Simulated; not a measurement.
# Cd(1−x)Hg(x)Te (zinc blende start): ordered cells across the composition range

Aim: how do volume and zone-centre modes change with x in Cd(1−x)Hg(x)Te (zinc blende start)?

Method: DFT LDA, scalar-relativistic, plane waves, PAW; PAW set soft_1.

## (1) Set-up

The structure is cubic, space group F-43m (No. 216). Conventional cell: a = 6.480 Å, b = 6.480 Å, c = 6.480 Å, α = 90.00°, β = 90.00°, γ = 90.00°. Cd has 4 Te at 2.81 Å nearest. Nearest to Te lie 4 Cd at 2.81 Å. Farther neighbours and most contacts between anions are not listed.

## (2) First relaxation: x = 0

The cell for x = 0 and its atoms are relaxed from a typed start.

Contents of input.yaml:

```yaml
crystal:
  lattice:
    - [6.48, 0.0, 0.0]
    - [0.0, 6.48, 0.0]
    - [0.0, 0.0, 6.48]
  atoms:
    - { symbol: Cd, position: [0.0, 0.0, 0.0] }
    - { symbol: Cd, position: [0.5, 0.5, 0.0] }
    - { symbol: Cd, position: [0.5, 0.0, 0.5] }
    - { symbol: Cd, position: [0.0, 0.5, 0.5] }
    - { symbol: Te, position: [0.25, 0.25, 0.25] }
    - { symbol: Te, position: [0.75, 0.75, 0.25] }
    - { symbol: Te, position: [0.75, 0.25, 0.75] }
    - { symbol: Te, position: [0.25, 0.75, 0.75] }
kpoints:
  mp_grid: { grid: [6, 6, 6], shift: [0.5, 0.5, 0.5] }
hamiltonian:
  xc: lda
  pseudopotentials: { kind: paw, paw: { folder: soft_1 }, xc_functional: pbe }
scf:
  occupations: { method: gaussian, width: 0.02 }
output:
  forces: true
  stress: true
  eigenvalues: true
relax:
  adjacent_minimum: "off"
  f_tol: 0.004
  max_steps: 80
  cell: { stress_tol: 0.04 }
```

Run with:

```sh
$ dft run input.yaml --threads 4 --pin off --max-ram 16384MiB --backend cpu --events-out ev --progress --plain --runs-dir out
```

Numbers of over 12 decimals in the logs are rounded to 6 here.

The log of the run:

```text
Engine: dft, aarch64-unknown-linux-gnu
Pseudopotentials: kind: paw
Pseudopotential: Cd, paw, valence charge 20, recommended cutoff 420 eV (normal), soft_1/Cd.paw
Pseudopotential: Te, paw, valence charge 16, recommended cutoff 420 eV (normal), soft_1/Te.paw
Functional definition: SPW92
  exchange = slater_x
  correlation = pw_c
Crystal: 8 atoms, lattice volume = 272.098 Å³
[...]
- [6.409267, 0, 0]
    - [0, 6.409267, 0]
    - [0, 0, 6.409267]
  atoms:
    - { symbol: Cd, position: [0, 0, 0] }
    - { symbol: Cd, position: [0.5, 0.5, 0] }
    - { symbol: Cd, position: [0.5, 0, 0.5] }
    - { symbol: Cd, position: [0, 0.5, 0.5] }
    - { symbol: Te, position: [0.25, 0.25, 0.25] }
    - { symbol: Te, position: [0.750000, 0.750000, 0.25] }
    - { symbol: Te, position: [0.750000, 0.25, 0.750000] }
    - { symbol: Te, position: [0.25, 0.750000, 0.750000] }
[key lines of the parts left out:]
SCF converged after 6 iterations
Free energy (F): -59783.778595 eV
Fermi energy:    8.196707 eV
P = ⅓ Tr σ = -0.0028 GPa (-0.028 kbar)
```

It took 32 s on 4 threads of Arm Neoverse V2, shared host; peak memory 0.77 GiB.

Relaxation path:

```csv
step,energy less that of the first step (eV),largest force component (eV/Å),pressure (GPa),volume (Å³)
1,0.0000,0.0000,-1.41,272.10
2,-0.0124,0.0000,1.38,256.02
3,-0.0413,0.0000,-0.08,263.74
4,-0.0415,0.0000,0.00,263.28
5*,-0.0400,0.0000,0.00,263.28
```

Relaxation steps marked * repeat the geometry before them on a plane-wave basis chosen anew for their cell, so energy and pressure can jump there.

Forces are held to the 96 operations that the run works with; a distortion that breaks them can't arise in this run.

```csv
"conventional cell, symmetrised",before,after,change
a (Å),6.480,6.409,-1.1 %
b (Å),6.480,6.409,-1.1 %
c (Å),6.480,6.409,-1.1 %
volume (Å³/atom),34.01,32.91,-3.2 %
```

Numbers from this step:

```yaml
pressure: -0.002756 GPa
gap_on_the_k_mesh: 1.311 eV
volume_per_atom: 32.91 Å³
```

The relaxation ends at 32.91 Å³/atom.

## (3) Relaxation of a member: x = 0

The relaxation for x = 0 is finished with tight tolerances.

input.yaml, the sections that differ from step 2:

```yaml
crystal:
  lattice:
    - [6.4092674281, 0.0, 0.0]
    - [0.0, 6.4092674281, 0.0]
    - [0.0, 0.0, 6.4092674281]
  atoms:
    - { symbol: Cd, position: [0.0, 0.0, 0.0] }
    - { symbol: Cd, position: [0.5, 0.5, 0.0] }
    - { symbol: Cd, position: [0.5, 0.0, 0.5] }
    - { symbol: Cd, position: [0.0, 0.5, 0.5] }
    - { symbol: Te, position: [0.25, 0.25, 0.25] }
    - { symbol: Te, position: [0.75, 0.75, 0.25] }
    - { symbol: Te, position: [0.75, 0.25, 0.75] }
    - { symbol: Te, position: [0.25, 0.75, 0.75] }
scf:
  occupations: { method: fixed }
relax:
  adjacent_minimum: "off"
  f_tol: 0.001
  max_steps: 60
  cell: { stress_tol: 0.01 }
# kpoints, hamiltonian, output: as in step 2
```

The log of the run:

```text
[...]
Crystal: 8 atoms, lattice volume = 263.284 Å³
Basis set: ecut = 420 eV, 5137 PW (Γ)
Bands: 87, of which v1, the nominal top of the filled ones, is band 72 counted from 1 (71 counted from 0)
Symmetry: 96 space group operations
[...]
k-points: 10 of 216 (time reversal used)
[...]
- [0.0, 0.0, 6.4092674281]
  atoms:
    - { symbol: Cd, position: [0.0, 0.0, 0.0] }
    - { symbol: Cd, position: [0.500000, 0.500000, 0.0] }
    - { symbol: Cd, position: [0.500000, 0.0, 0.500000] }
    - { symbol: Cd, position: [0.0, 0.500000, 0.500000] }
    - { symbol: Te, position: [0.250000, 0.250000, 0.250000] }
    - { symbol: Te, position: [0.750000, 0.750000, 0.250000] }
    - { symbol: Te, position: [0.750000, 0.250000, 0.750000] }
    - { symbol: Te, position: [0.250000, 0.750000, 0.750000] }
[key lines of the parts left out:]
SCF converged after 8 iterations
Free energy (F): -59783.778595 eV
Fermi energy:    7.541090 eV
P = ⅓ Tr σ = -0.0028 GPa (-0.028 kbar)
```

The job ended after 15 s (4 threads; peak memory 0.75 GiB; 58 s of CPU time).

Little changed from the start: no atom moved by 0.005 Å and no cell edge by 0.1 %.

The forces vanish by symmetry.

## (4) Zone-centre modes of the member: x = 0

The zone-centre modes follow for x = 0. This cell is a multiple of the primitive cell of the parent lattice, whose zone-edge modes fold onto its centre.

Changes to input.yaml since step 3:

```diff
@@ -22,9 +22,4 @@
 output:
-  forces: true
-  stress: true
   eigenvalues: true
-relax:
-  adjacent_minimum: "off"
-  f_tol: 0.001
-  max_steps: 60
-  cell: { stress_tol: 0.01 }
+phonons:
+  method: dfpt
```

The log of the run:

```text
[...]
Crystal: 8 atoms, lattice volume = 263.284 Å³
Basis set: ecut = 420 eV, 5137 PW (Γ), exchange–correlation on 96×96×96 points (8 copies of the dense FFT grid, shifted against one another)
Bands: 87, of which v1, the nominal top of the filled ones, is band 72 counted from 1 (71 counted from 0)
Symmetry: 96 space group operations
k-points: 63 of 216 (irreducible under 2 space group operations, time reversal used)
[...]
SCF iter   1: F=—  HF=-59783.976471 eV  |F-HF|=—  |Δ(HF+E_count)|=         —  Δρ=1.88e-2  dr2=6.97e-1  ethr=3.10e-3  ⟨swp⟩=5.0  Hψ=17036  notcnv=0  defer=758
[...]
SCF iter  10: F=-59783.778596 eV  HF=-59783.778596 eV  |F-HF|=1.46e-11  |Δ(HF+E_count)|=  3.64e-10  Δρ=9.34e-8  dr2=3.99e-11  ethr=1.00e-12  ⟨swp⟩=18.6  Hψ=40706  notcnv=0
SCF 1 converged in 10 iterations: F = -59783.778596 eV  dr2 = 3.99e-11
[...]
DFPT response loops at Γ: preconditioner auto → none (the input reference at scf.mixing.eps_inf says where Resta's filter doesn't serve); β = 0.50; Broyden in place of MSR1
SCF converged after 10 iterations
Free energy (F): -59783.778596 eV
[...]
Internal energy: -59783.778596 eV  (E = F + TS)
E sigma→0 (E₀):  -59783.778596 eV
Fermi energy:    7.541090 eV
[...]
--- Band table (eV; the first three rows and the last of 63) ---
  k-point 0: bands = [... 68 lower, 5.6766, 6.8233, 7.5411, 7.5411, 8.8521, 10.1041, 10.1041, 10.1041, ... 11 higher]
  k-point 1: bands = [... 68 lower, 5.8704, 5.9847, 7.2002, 7.2658, 9.5956, 10.2183, 10.5250, 10.5250, ... 11 higher]
  k-point 2: bands = [... 68 lower, 6.1398, 6.2323, 6.7006, 6.7081, 10.3722, 10.4583, 10.8757, 11.0991, ... 11 higher]
  k-point 62: bands = [... 68 lower, 6.1398, 6.2323, 6.7006, 6.7081, 10.3722, 10.4583, 10.8757, 11.0991, ... 11 higher]
--- Phonons (Γ-DFPT): 2 representative perturbations + reference, on 63 of 216 k-points (Σ response iterations 8) ---
  k mesh reduced under 2 symmetry operations, with k and −k counted as one. Each operation leaves every solved perturbation unchanged. A smaller set is not used because it would not reduce the number of displacements times k-points to solve
  ASR residual: 9.420e-5 → 0.000e0 eV/Å²; symmetrization residual: 2.109e-5 eV/Å²
  ASR residual per site (eV/Å²): 9.42e-5 9.42e-5 9.42e-5 9.42e-5 3.74e-5 3.74e-5 3.74e-5 3.74e-5
  Γ frequencies (cm⁻¹): 0.00 0.00 0.00 35.24 35.24 35.24 35.24 35.24 35.24 132.30 132.30 132.30 132.78 132.78 132.78 147.97 147.97 147.97 154.47 154.47 154.47 154.47 154.47 154.47
  non-analytic LO–TO correction: not included (Born effective charges unavailable; polar crystals: no LO–TO splitting at Γ)
```

Wall time 2.7 min (4 threads); peak memory 3.6 GiB.

Reading the cycles: dr2 is the Hartree energy of the density residual (eV), the measure of convergence; HF is the Harris–Foulkes estimate of the energy, which meets the free energy F at convergence.

This step gave:

| Quantity | Value |
| --- | --- |
| sum-rule residual before enforcement | 9.42e-5 eV/Å² |
| highest mode at the zone centre of this cell (no LO-TO term) | 154.5 cm⁻¹ |
| lowest mode at the zone centre of this cell, translations apart | 35.24 cm⁻¹ |

Without the LO-TO term. Patterns of degenerate modes are one choice out of their space. The modes at Γ (shares of kinetic energy by element, %):

```csv
mode,frequency (cm⁻¹),Cd %,Te %
1,0.0,47,53
2,0.0,47,53
3,0.0,47,53
4,35.2,60,40
5,35.2,60,40
6,35.2,60,40
7,35.2,60,40
8,35.2,60,40
9,35.2,60,40
10,132.3,100,0
11,132.3,100,0
12,132.3,100,0
13,132.8,0,100
14,132.8,0,100
15,132.8,0,100
16,148.0,53,47
17,148.0,53,47
18,148.0,53,47
19,154.5,40,60
20,154.5,40,60
21,154.5,40,60
22,154.5,40,60
23,154.5,40,60
24,154.5,40,60
```

Displacements in mode 5 (35.2 cm⁻¹), the largest set to 1:
```
Cd1  0.00 -0.02 -0.97
Cd2 -0.23 -1.00  0.97
Cd3  0.23  0.02 -0.06
Cd4  0.00  1.00  0.06
Te5 -0.79 -0.45  0.47
Te6  0.00  0.26 -0.47
Te7  0.00  0.45 -0.29
Te8  0.79 -0.26  0.29
```

Displacements in mode 20 (154.5 cm⁻¹), the largest set to 1:
```
Cd1  0.00  0.08  0.25
Cd2  0.12 -0.48 -0.25
Cd3 -0.12 -0.08 -1.00
Cd4  0.00  0.48  1.00
Te5  0.66 -0.79 -0.24
Te6 -0.20  0.64  0.24
Te7  0.20  0.79  0.39
Te8 -0.66 -0.64 -0.39
```

Without the field, and with the three translations set apart, the lowest mode of the cell is real, 35.2 cm⁻¹, and the highest lies at 154.5 cm⁻¹.

## (5) First relaxation: x = 1

The cell for x = 1 and its atoms are relaxed from a typed start.

System of this step: HgTe. Symmetry: F-43m, No. 216, cubic system. Conventional cell: a = 6.460 Å, b = 6.460 Å, c = 6.460 Å, α = 90.00°, β = 90.00°, γ = 90.00°. Nearest to Te lie 4 Hg at 2.80 Å. Hg has 4 Te at 2.80 Å nearest. Farther neighbours and most contacts between anions are not listed.

Contents of input.yaml:

```yaml
crystal:
  lattice:
    - [6.46, 0.0, 0.0]
    - [0.0, 6.46, 0.0]
    - [0.0, 0.0, 6.46]
  atoms:
    - { symbol: Te, position: [0.25, 0.25, 0.25] }
    - { symbol: Te, position: [0.75, 0.75, 0.25] }
    - { symbol: Te, position: [0.75, 0.25, 0.75] }
    - { symbol: Te, position: [0.25, 0.75, 0.75] }
    - { symbol: Hg, position: [0.0, 0.0, 0.0] }
    - { symbol: Hg, position: [0.5, 0.5, 0.0] }
    - { symbol: Hg, position: [0.5, 0.0, 0.5] }
    - { symbol: Hg, position: [0.0, 0.5, 0.5] }
kpoints:
  mp_grid: { grid: [6, 6, 6], shift: [0.5, 0.5, 0.5] }
hamiltonian:
  xc: lda
  pseudopotentials: { kind: paw, paw: { folder: soft_1 }, xc_functional: pbe }
scf:
  occupations: { method: gaussian, width: 0.02 }
output:
  forces: true
  stress: true
  eigenvalues: true
relax:
  adjacent_minimum: "off"
  f_tol: 0.004
  max_steps: 80
  cell: { stress_tol: 0.04 }
```

The log of the run:

```text
[...]
Crystal: 8 atoms, lattice volume = 269.586 Å³
Basis set: ecut = 420 eV, 5257 PW (Γ)
Bands: 87, of which v1, the nominal top of the filled ones, is band 72 counted from 1 (71 counted from 0)
Symmetry: 96 space group operations
[...]
k-points: 10 of 216 (time reversal used)
[...]
cell:  # Å, volume = 266.4998 Å³
    - [6.435253, 0, 0]
    - [0, 6.435253, 0]
    - [0, 0, 6.435253]
  atoms:
    - { symbol: Te, position: [0.25, 0.25, 0.25] }
    - { symbol: Te, position: [0.75, 0.75, 0.25] }
    - { symbol: Te, position: [0.75, 0.25, 0.75] }
    - { symbol: Te, position: [0.25, 0.75, 0.75] }
    - { symbol: Hg, position: [0, 0, 0] }
    - { symbol: Hg, position: [0.5, 0.5, 0] }
    - { symbol: Hg, position: [0.5, 0, 0.5] }
    - { symbol: Hg, position: [0, 0.5, 0.5] }
[key lines of the parts left out:]
SCF converged after 5 iterations
Free energy (F): -81406.296385 eV
Fermi energy:    8.754678 eV
P = ⅓ Tr σ = -0.0134 GPa (-0.134 kbar)
```

The job ended after 25 s (4 threads; peak memory 0.77 GiB).

The steps of the relaxation:

```csv
step,energy less that of the first step (eV),largest force component (eV/Å),pressure (GPa),volume (Å³)
1,0.0000,0.0000,-0.54,269.59
2,-0.0016,0.0000,0.56,263.38
3,-0.0061,0.0000,-0.01,266.50
4*,-0.0054,0.0000,-0.01,266.50
```

Relaxation steps marked * repeat the geometry before them on a plane-wave basis chosen anew for their cell, so energy and pressure can jump there.

The run keeps the 96 symmetry operations that it works with, so distortions that break them were not tested.

```csv
"conventional cell, symmetrised",before,after,change
a (Å),6.460,6.435,-0.4 %
b (Å),6.460,6.435,-0.4 %
c (Å),6.460,6.435,-0.4 %
volume (Å³/atom),33.70,33.31,-1.1 %
```

The relaxation ends at 33.31 Å³/atom.

The cell shrank by 1.1 % in volume.

## (6) Relaxation of a member: x = 1

The relaxation for x = 1 is finished with tight tolerances.

input.yaml, the sections that differ from step 5:

```yaml
crystal:
  lattice:
    - [6.435252775, 0.0, 0.0]
    - [0.0, 6.435252775, 0.0]
    - [0.0, 0.0, 6.435252775]
  atoms:
    - { symbol: Te, position: [0.25, 0.25, 0.25] }
    - { symbol: Te, position: [0.75, 0.75, 0.25] }
    - { symbol: Te, position: [0.75, 0.25, 0.75] }
    - { symbol: Te, position: [0.25, 0.75, 0.75] }
    - { symbol: Hg, position: [0.0, 0.0, 0.0] }
    - { symbol: Hg, position: [0.5, 0.5, 0.0] }
    - { symbol: Hg, position: [0.5, 0.0, 0.5] }
    - { symbol: Hg, position: [0.0, 0.5, 0.5] }
scf:
  occupations: { method: fixed }
relax:
  adjacent_minimum: "off"
  f_tol: 0.001
  max_steps: 60
  cell: { stress_tol: 0.01 }
# kpoints, hamiltonian, output: as in step 5
```

The log of the run:

```text
[...]
Crystal: 8 atoms, lattice volume = 266.500 Å³
Basis set: ecut = 420 eV, 5185 PW (Γ)
Bands: 87, of which v1, the nominal top of the filled ones, is band 72 counted from 1 (71 counted from 0)
Symmetry: 96 space group operations
[...]
k-points: 10 of 216 (time reversal used)
[...]
- [6.434648, 0, 0]
    - [0, 6.434648, 0]
    - [0, 0, 6.434648]
  atoms:
    - { symbol: Te, position: [0.25, 0.25, 0.25] }
    - { symbol: Te, position: [0.750000, 0.750000, 0.25] }
    - { symbol: Te, position: [0.750000, 0.25, 0.750000] }
    - { symbol: Te, position: [0.25, 0.750000, 0.750000] }
    - { symbol: Hg, position: [0, 0, 0] }
    - { symbol: Hg, position: [0.5, 0.5, 0] }
    - { symbol: Hg, position: [0.5, 0, 0.5] }
    - { symbol: Hg, position: [0, 0.5, 0.5] }
[key lines of the parts left out:]
SCF converged after 5 iterations
Free energy (F): -81406.296359 eV
Fermi energy:    8.527249 eV
P = ⅓ Tr σ = -0.0000 GPa (-0.000 kbar)
```

The job ended after 26 s (4 threads; peak memory 0.76 GiB).

Little changed from the start: no atom moved by 0.005 Å and no cell edge by 0.1 %.

The forces vanish by symmetry.

## (7) Zone-centre modes of the member: x = 1

The zone-centre modes follow for x = 1. This cell is a multiple of the primitive cell of the parent lattice, whose zone-edge modes fold onto its centre.

input.yaml, the sections that differ from step 6:

```yaml
crystal:
  lattice:
    - [6.4346478172, 0.0, 0.0]
    - [0.0, 6.4346478172, 0.0]
    - [0.0, 0.0, 6.4346478172]
  atoms:
    - { symbol: Te, position: [0.25, 0.25, 0.25] }
    - { symbol: Te, position: [0.75, 0.75, 0.25] }
    - { symbol: Te, position: [0.75, 0.25, 0.75] }
    - { symbol: Te, position: [0.25, 0.75, 0.75] }
    - { symbol: Hg, position: [0.0, 0.0, 0.0] }
    - { symbol: Hg, position: [0.5, 0.5, 0.0] }
    - { symbol: Hg, position: [0.5, 0.0, 0.5] }
    - { symbol: Hg, position: [0.0, 0.5, 0.5] }
output:
  eigenvalues: true
phonons:
  method: dfpt
# kpoints, hamiltonian, scf: as in step 6
# relax: removed
```

The log of the run:

```text
[...]
Crystal: 8 atoms, lattice volume = 266.425 Å³
Basis set: ecut = 420 eV, 5185 PW (Γ), exchange–correlation on 96×96×96 points (8 copies of the dense FFT grid, shifted against one another)
Bands: 87, of which v1, the nominal top of the filled ones, is band 72 counted from 1 (71 counted from 0)
Symmetry: 96 space group operations
k-points: 63 of 216 (irreducible under 2 space group operations, time reversal used)
[...]
k-point 1: bands = [... 68 lower, 6.4191, 6.5759, 8.1288, 8.1695, 9.6559, 10.5652, 10.8955, 10.8955, ... 11 higher]
  k-point 2: bands = [... 68 lower, 6.9009, 7.0044, 7.5262, 7.5588, 10.3567, 10.6089, 11.4646, 11.4646, ... 11 higher]
  k-point 62: bands = [... 68 lower, 6.9009, 7.0044, 7.5262, 7.5588, 10.3567, 10.6089, 11.4646, 11.4646, ... 11 higher]
[...]
ASR residual: 3.992e-5 → 0.000e0 eV/Å²; symmetrization residual: 1.326e-5 eV/Å²
[...]
[key lines of the parts left out:]
SCF converged after 10 iterations
Free energy (F): -81406.296359 eV
Fermi energy:    8.527251 eV
```

Elapsed: 2.7 min, on 4 threads; peak memory 3.6 GiB; 11 min of CPU time.

Without the LO-TO term. Patterns of degenerate modes are one choice out of their space. Modes at Γ, with each element's share of the kinetic energy:

```csv
mode,frequency (cm⁻¹),Te %,Hg %
1,0.0,39,61
2,0.0,39,61
3,0.0,39,61
4,19.9,23,77
5,19.9,23,77
6,19.9,23,77
7,19.9,23,77
8,19.9,23,77
9,19.9,23,77
10,93.2,0,100
11,93.2,0,100
12,93.2,0,100
13,115.4,61,39
14,115.4,61,39
15,115.4,61,39
16,132.8,100,0
17,132.8,100,0
18,132.8,100,0
19,138.9,77,23
20,138.9,77,23
21,138.9,77,23
22,138.9,77,23
23,138.9,77,23
24,138.9,77,23
```

Displacements in mode 9 (19.9 cm⁻¹), the largest set to 1:
```
Te1 -0.78  0.26  0.18
Te2  0.05  0.59 -0.18
Te3 -0.05 -0.26  0.34
Te4  0.78 -0.59 -0.34
Hg5  1.00 -0.65 -0.84
Hg6  0.25 -0.41  0.84
Hg7 -0.25  0.65 -0.36
Hg8 -1.00  0.41  0.36
```

Displacements in mode 15 (115.4 cm⁻¹), the largest set to 1:
```
Te1  0.00  0.36  1.00
Te2  0.00  0.36  1.00
Te3  0.00  0.36  1.00
Te4  0.00  0.36  1.00
Hg5  0.00 -0.23 -0.64
Hg6  0.00 -0.23 -0.64
Hg7  0.00 -0.23 -0.64
Hg8  0.00 -0.23 -0.64
```

Without the field, and with the three translations set apart, the lowest mode of the cell is real, 19.9 cm⁻¹, and the highest lies at 138.9 cm⁻¹.

[end of part 1 of 2]

[Logs are printed without paths, hosts, clocks, repeated set-up lines and the standing remarks that a program may print on its own settings, such as how far it seeks lower states.]

[Hosts, paths, dates, database ids (printed as entryN), source tags and the programs' standing remarks are cut or masked in the printed files.]
